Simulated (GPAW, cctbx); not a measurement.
## ZnF2: what bonding does to one electron reflection, worked out

ZnF2, P4_2/mnm (no. 136), a = 4.7836 Å, b = 4.7836 Å, c = 3.1498 Å, α = 90.00°, β = 90.00°, γ = 90.00°.

```csv
atom,mult.,x,y,z
Zn1,2,0,0,0
F1,4,0.3037,0.3037,0
```

The structure was built from the rutile structure type, with a starting volume within about 10 % of a database entry's, and then relaxed; it need not be the stable form.

A DFT run (GPAW, PBE, 550 eV, 6×4×4 k-points (along the axes of the calculation cell), Fermi–Dirac width 0.05 eV) gives the static X-ray structure factor of 200 as 26.809 e for the conventional cell; superposed free atoms give 27.399 e. **Problem.** Find the Fourier component V of the crystal potential and the two-beam extinction distance at 120 kV in both cases.

## 1. Geometry

The cell volume is Ω = 72.08 Å³ and d(200) = 2.3918 Å, so g = 1/d = 0.4181 Å⁻¹.

## 2. The nuclei

Electrons feel nuclei as well as electrons, so the nuclear charges are summed with the same phases.

Phase sums Σ exp(2πi h·x), turned so that the total is real and positive: Zn +2.000, F -3.125. Then F_Z = 30 × (+2.000) + 9 × (-3.125) = 31.88 e. The electron term has the same sign for this reflection.

## 3. Mott–Bethe

Poisson's equation, term by term, gives V = (e/4πε₀)(F_Z − F)/(πΩg²), with e/4πε₀ = 14.3996 V Å.

The prefactor is 14.3996 × 2.3918²/(π × 72.08) = 0.36379 V per electron. Free atoms: (31.88 − 27.399) × 0.36379 = 1.629 V. Crystal: (31.88 − 26.809) × 0.36379 = 1.844 V. F changes by -2.15 % and V by +13.2 %: the same 0.59 e is measured against F_Z − F = 4.5 e in place of F = 27.4 e.

## 4. Extinction distance

In the two-beam case ξ = 1/(λU) with U = 2γm₀eV/h², that is ξ = 150.41 V Å²/(γλV).

At 120 kV, λ = 0.03349 Å and γ = 1.2348. Free atoms: ξ = 2232 Å. Crystal: ξ = 1972 Å. The thickness fringes go as sin²(πt/ξ), so the two patterns slip by a quarter of a period when t|1/ξ₁ − 1/ξ₀| = 1/4, at t ≈ 424 nm. Thermal motion, absorption and many-beam coupling, left out here, change a real pattern.

## 5. Answer

V(200) is 1.84 V against 1.63 V, and ξ is 1972 against 2232 Å. Limits: static atoms, two beams.

Measured cost of the runs behind these results (ZnF2), on shared hosts:

| program | run | level | atoms | k-mesh | cutoff | hardware | wall time |
| --- | --- | --- | --- | --- | --- | --- | --- |
| GPAW | relaxation | PBE | 6 | 5×3×3 | 900 eV | 4 MPI ranks of Intel Xeon 6975P-C (Granite Rapids) | 61 s |
| GPAW | SCF and density | PBE | 6 | 6×4×4 | 550 eV | 4 MPI ranks of Intel Xeon 6975P-C (Granite Rapids) | 12 s |
| cctbx | structure factors | – | – | – | – | 1 thread of Intel Xeon 6975P-C (Granite Rapids) | 0.83 s |

Each time is that of one step. Some steps read the files of earlier runs, which need not all be listed here.

[Outputs are excerpts: Python notices, other lines and further rows are left out; steps that failed or that the build refused (PBEsol, TPSS) are not shown.]

[Logs are printed without paths, hosts, clocks, repeated set-up lines and the standing remarks that a program may print on its own settings, such as how far it seeks lower states.]
